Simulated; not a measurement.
# F-terminated Sn(111) slab, 1 bilayer: phonons and vibrational spectra, part 3 of 3

Task: relax F-terminated Sn(111) slab, 1 bilayer, then find its harmonic phonons.

DFT PBE, scalar-relativistic, plane waves, PAW; PAW set soft_1.

So far. Step 4 (Relaxing to small forces for the phonons): The largest force component left is 0.25 meV/Å, within the tolerances set. Step 5 (Modes at Γ): Before it was imposed, the acoustic sum rule was missed by 1.5e-4 eV/Å². Small misses are needed for a sound result but don't prove that mesh and cutoff are converged. The lowest optical mode is real, 53.2 cm⁻¹.

## (6) Response at finite wavevector

Stability and thermal properties need the whole zone. Linear response on a 3×3×1 q mesh gives force constants as far as a supercell of that size would.

Input file input.yaml:

```yaml
crystal:
  lattice:
    - [5.021085434, 0.0, 0.0]
    - [-2.510542717, 4.3483875404, 0.0]
    - [0.0, 0.0, 33.473511648]
  atoms:
    - { symbol: F, position: [0.0, 0.0, 0.1998635553] }
    - { symbol: F, position: [0.3333333333, 0.6666666667, 0.3329980753] }
    - { symbol: Sn, position: [0.0, 0.0, 0.2585052223] }
    - { symbol: Sn, position: [0.3333333333, 0.6666666667, 0.2743564083] }
  periodic: [true, true, false]
kpoints:
  mp_grid: { grid: [12, 12, 1] }
hamiltonian:
  xc: pbe
  pseudopotentials: { kind: paw, paw: { folder: soft_1 } }
scf:
  occupations: { method: methfessel_paxton, width: 0.2 }
output:
  eigenvalues: true
phonons:
  method: dfpt
  qmesh: [3, 3, 1]
  temperatures: { t_max: 1000, t_step: 50 }
  qpath:
    path:
      - [0.0, 0.0, 0.0]
      - [0.5, 0.0, 0.0]
      - [0.33333333, 0.33333333, 0.0]
      - [0.0, 0.0, 0.0]
    npoints: 10
  dielectric: false
```

Started as:

```sh
$ dft run input.yaml --threads 4 --pin off --max-ram 16384MiB --backend cpu --events-out ev --progress --plain --runs-dir out
```

Numbers of over 12 decimals in the logs are rounded to 6 here.

Log:

```text
[...]
Crystal: 4 atoms, lattice volume = 730.848 Å³
Basis set: ecut = 420 eV, 14397 PW (Γ), exchange–correlation on 72×72×450 points (8 copies of the dense FFT grid, shifted against one another)
Bands: 26, of which v1, the nominal top of the filled ones, is band 21 counted from 1 (20 counted from 0)
Symmetry: 12 space group operations
k-points: 19 of 144 (irreducible under 6 space group operations, time reversal used)
[...]
SCF iter   1: F=—  HF=-13667.568075 eV  |F-HF|=—  |Δ(HF+E_count)|=         —  Δρ=3.12e-2  dr2=8.00e0  ethr=3.10e-3  ⟨swp⟩=9.6  Hψ=2872  notcnv=0
[...]
SCF iter  12: F=-13665.156073 eV  HF=-13665.156073 eV  |F-HF|=5.09e-11  |Δ(HF+E_count)|=   1.89e-9  S|Δr|=    0.00e0  Δρ=3.15e-8  dr2=4.59e-12  ethr=1.00e-12  ⟨swp⟩=24.1  Hψ=5084  notcnv=0
SCF 1 converged in 12 iterations: F = -13665.156073 eV  dr2 = 4.59e-12
[...]
NSCF: frozen V_eff on 19 k-points
WARN: eigensolver did not converge in 5 slots of this pass, the one above among them; of largest residual over every band (k=18): 1 band(s) unlocked (lowest unlocked band 25, counted from 0; max residual 3.18e-4 eV among the unlocked bands, 3.18e-4 eV over every band); of lowest unlocked band (k=2): band 25
[...]
DFPT response loops at q = (0, 0, 0) (fractional): preconditioner auto → none (partly filled bands, converged f_vac=0.832); β = 0.50; Broyden in place of MSR1
[...]
SCF converged after 12 iterations
[...]
Free energy (F): -13665.156073 eV
[...]
Internal energy: -13665.156834 eV  (E = F + TS)
E sigma→0 (E₀):  -13665.156264 eV
Entropy (-TS):   0.000761 eV (0.190 meV/atom)
Fermi energy:    -6.875770 eV
[...]
--- Band table (eV; the first three rows and the last of 19) ---
  k-point 0: bands = [... 17 lower, -10.1943, -10.1943, -7.7529, -6.9063, -6.9063, -5.0200, -3.5531, -3.5531, ... 1 higher]
  k-point 1: bands = [... 17 lower, -10.1934, -10.1852, -8.2016, -6.9881, -6.4522, -4.9596, -3.5714, -3.3657, ... 1 higher]
  k-point 2: bands = [... 17 lower, -10.1914, -10.1621, -8.8062, -7.1810, -5.8965, -4.7975, -3.4412, -2.8605, ... 1 higher]
  k-point 18: bands = [... 17 lower, -10.2147, -9.9178, -9.9178, -8.4333, -3.1411, -3.1411, -2.8113, -2.8113, ... 1 higher]
--- Phonons (Γ-DFPT): 8 representative perturbations + reference (Σ response iterations 38) ---
  ASR residual: 8.671e-5 → 0.000e0 eV/Å²; symmetrization residual: 4.871e-6 eV/Å²
[...]
ASR residual per site (eV/Å²): 6.55e-5 3.87e-5 5.21e-5 8.67e-5
[...]
--- Phonons (arbitrary-q DFPT): 3 irreducible q on the 3×3×1 mesh ---
  q = [0.0000, 0.0000, 0.0000] (star 1, of the zone-centre solve; hermiticity 4.74e-7, symmetrization 3.76e-12, taken by the last average 5.27e-7): -0.00 -0.00 -0.00 53.23 53.23 83.63 83.63 94.16 169.83 169.83 565.65 578.86
  q = [0.0000, 0.3333, 0.0000] (star 6, 12 solved perturbations on 78 of 144 k-point pairs; hermiticity 7.85e-7, symmetrization 1.21e-10, taken by the last average 6.23e-7): 11.42 23.26 37.32 52.81 86.73 89.09 92.49 111.73 165.03 174.98 551.49 557.04
  q = [0.3333, 0.3333, 0.0000] (star 2, 8 solved perturbations in 436 linear systems a pass and spin channel, the states on 78 of 144 k-point pairs; hermiticity 5.73e-7, symmetrization 1.12e-7, taken by the last average 6.74e-7): 20.81 20.81 35.07 59.92 91.78 91.78 93.66 130.47 130.47 178.03 550.52 550.52
  sum rule: each row above includes the acoustic sum rule's correction from the zone centre's row sums; it moved no ω² by more than (0.97 cm⁻¹)²
  mesh force constants: q→R imaginary residual 0.00e0; ASR residual 8.671e-5 → 0.000e0 eV/Å²; symmetrization residual 1.832e-15 eV/Å²
  interpolated dispersion: 31 rows × 12 modes
  density of states and harmonic sums: on the 15×15×1 q-mesh, interpolated from the force constants of a 3×3×1 supercell (no non-analytic term)
  largest difference from the sums on the solved wave vectors: F 1.23e-1 eV, S 1.50e-4 and C_V 2.76e-5 eV/K
  zero-point energy: 0.120607 eV/cell   skipped modes (ω ≤ 0): 3   left out of the sums: 1.11e-3 of the cell's modes: C_V's classical limit lies that fraction below 3 k_B per atom; for a crystal, a wire or a layer, F and S can be off by more, and a phonons.interpolated_qmesh denser along its periods is the remedy for the sampling
```

Run time: 17 min. Hardware: 4 threads of Arm Neoverse V1, shared host; peak memory 3.9 GiB; 67 min of CPU time.

This step gave:

| Quantity | Value |
| --- | --- |
| sum-rule residual before enforcement | 8.67e-5 eV/Å² |
| lowest frequency on the path | 0 cm⁻¹ |
| highest frequency on the path or at a solved wavevector | 578.9 cm⁻¹ |
| mean frequency | 162.2 cm⁻¹ |
| lowest mode on the q mesh (acoustic modes at Γ apart) | 11.42 cm⁻¹ |
| zero-point energy per atom | 30.15 meV |
| heat capacity at 300 K | 22.75 J/(mol atoms K) |
| vibrational entropy at 300 K | 47.04 J/(mol atoms K) |
| edges of the widest gap between branches, on path and mesh | 178, 548.5 cm⁻¹ |

Frequencies (cm⁻¹) solved at each irreducible wavevector; negative means imaginary. Frequencies by wavevector, by row:

```
q in reciprocal lattice units  star  mode 1  mode 2  mode 3  mode 4  mode 10  mode 11  mode 12
                        0 0 0     1       0       0       0    53.2    169.8    565.6    578.9
                   0 0.3333 0     6    11.4    23.3    37.3    52.8      175    551.5      557
              0.3333 0.3333 0     2    20.8    20.8    35.1    59.9      178    550.5    550.5
```

Interpolated from a 3×3×1 q mesh. Phonon branches along the path, in cm⁻¹:

```
  point  branch 1  branch 2  branch 3  branch 4  branch 9  branch 10  branch 11  branch 12
      Γ         0         0         0        53       170        170        566        579
halfway         8        24        37        56       170        174        556        564
      M        16        16        34        48       149        176        548        551
halfway        17        26        30        55       143        177        549        551
      K        21        21        35        60       130        178        550        550
halfway         9        28        36        58       167        175        554        560
      Γ         0         0         0        53       170        170        566        579
```

The phonon density of states has structure finer than the step of the table below, so its rows give means over 25 cm⁻¹, whole bins alone (the curve runs from 2.5 to 582 cm⁻¹). Peaks (cm⁻¹: height): 32.5: 0.117, 57.5: 0.126, 92.5: 0.236, 177.5: 0.128, 552.5: 0.182.

Tetrahedra on a 15×15×1 mesh, mean over bins of 5 cm-1. Interpolated from a 3×3×1 q mesh. Phonon density of states against wavenumber; means over each step:

```
wavenumber (cm⁻¹)  phonon density of states (1/cm⁻¹/cell)
               25                                  0.0914
               50                                  0.0492
               75                                  0.0407
              100                                  0.0951
              125                                  0.0229
              150                                  0.0212
              175                                  0.0575
              200                                       0
              225                                       0
              250                                       0
              275                                       0
              300                                       0
              325                                       0
              350                                       0
              375                                       0
              400                                       0
              425                                       0
              450                                       0
              475                                       0
              500                                       0
              525                                       0
              550                                  0.0675
```

The partial phonon density of states has structure finer than the step of the table below, so its rows give means over 20 cm⁻¹, whole bins alone (the curve runs from -10 to 606 cm⁻¹). Peaks (cm⁻¹: height): F 32.6: 0.0384, 55.9: 0.0657, 90.8: 0.133, 552.0: 0.105; Sn 24.9: 0.0659, 90.8: 0.0637, 172.2: 0.0885, 552.0: 0.0154.

Phonopy on the run's constants, 13x13x1 mesh, Gaussian sigma 4.4 cm-1. Interpolated from a 3×3×1 q mesh. Partial phonon density of states against wavenumber; means over each step; values in 1/cm⁻¹/cell:

```
wavenumber (cm⁻¹)        F       Sn
                0  0.00430   0.0171
               20   0.0227   0.0618
               40   0.0274   0.0265
               60   0.0360   0.0108
               80   0.0519   0.0251
              100   0.0534   0.0335
              120  0.00769   0.0169
              140  0.00289   0.0147
              160  0.00328   0.0331
              180  0.00341   0.0473
              200   8.5e-6   1.2e-4
              220        0        0
              240        0        0
              260        0        0
              280        0        0
              300        0        0
              320        0        0
              340        0        0
              360        0        0
              380        0        0
              400        0        0
              420        0        0
              440        0        0
              460        0        0
              480        0        0
              500        0        0
              520   9.7e-7        0
              540   0.0239  0.00347
              560   0.0574  0.00849
              580  0.00576   9.1e-4
```

Harmonic thermodynamic functions per atom, from the density of states. Interpolated from a 3×3×1 q mesh. Thermodynamic functions, by row:

```
T (K)  F_vib (meV/atom)  S (J/mol-atom/K)  C_V (J/mol-atom/K)
    0             30.15                 0                   0
  100             16.73             24.51               17.96
  200            -16.34             38.12                21.2
  300            -60.72             47.04               22.75
  400            -113.1             53.71               23.55
  500            -171.6             59.02                  24
  600            -235.1             63.41               24.26
  700            -302.8             67.17               24.42
  800            -374.2             70.44               24.53
  900            -448.7             73.33               24.61
 1000            -526.1             75.93               24.67
```

Symmetry leaves 3 wavevectors to solve. The lowest mode among them, the acoustic zeros apart, lies at q = (0, 0.333, 0) and is real, 11.4 cm⁻¹.

## (7) Summary of results

```
space group after relaxation (within 0.01 Å)            : P-3m1
area per atom                                           : 5.46 Å²
electronic character                                    : no gap on this mesh
highest optical mode at the zone centre (no LO-TO term) : 579 cm⁻¹
lowest optical zone-centre mode                         : 53.2 cm⁻¹
lowest mode on the q mesh (acoustic modes at Γ apart)   : 11.4 cm⁻¹
highest frequency on the path or at a solved wavevector : 579 cm⁻¹
zero-point energy per atom                              : 30.1 meV
heat capacity at 300 K                                  : 22.8 J/(mol atoms K)
vibrational entropy at 300 K                            : 47.0 J/(mol atoms K)
imaginary modes on the 3×3×1 q mesh                     : none
```

The structure is a minimum as far as tested: no mode is imaginary at the 3 irreducible wavevectors of the 3×3×1 mesh, and the softest away from the acoustic zeros lies at 11 cm⁻¹. The optical modes at Γ span 53 to 579 cm⁻¹. The highest mode in this list at Γ, 578.9 cm⁻¹, is mostly motion of F (86 % of the kinetic energy). On the path and the mesh, the widest gap between branches runs from 178 to 548 cm⁻¹. With no gap, or one that is small against the smearing, the frequencies hang on the k mesh and the smearing, most of all near Kohn anomalies. In a sheet or slab the interpolated bending branch near Γ is rough, since the rotational sum rule isn't imposed. A semilocal functional can close a gap that the real compound would have, so the metallic treatment may be an artefact of the level. Spin-orbit coupling is left out, which can matter for the heavy elements here. A phonon run warned that its eigensolver left some bands unconverged in a pass. The starting cell was built on a prototype and not taken from a measurement. These are harmonic frequencies at zero temperature: anharmonic shifts, linewidths and thermal expansion are left out.

[Logs are printed without paths, hosts, clocks, repeated set-up lines and the standing remarks that a program may print on its own settings, such as how far it seeks lower states.]

[Hosts, paths, dates, database ids (printed as entryN), source tags and the programs' standing remarks are cut or masked in the printed files.]
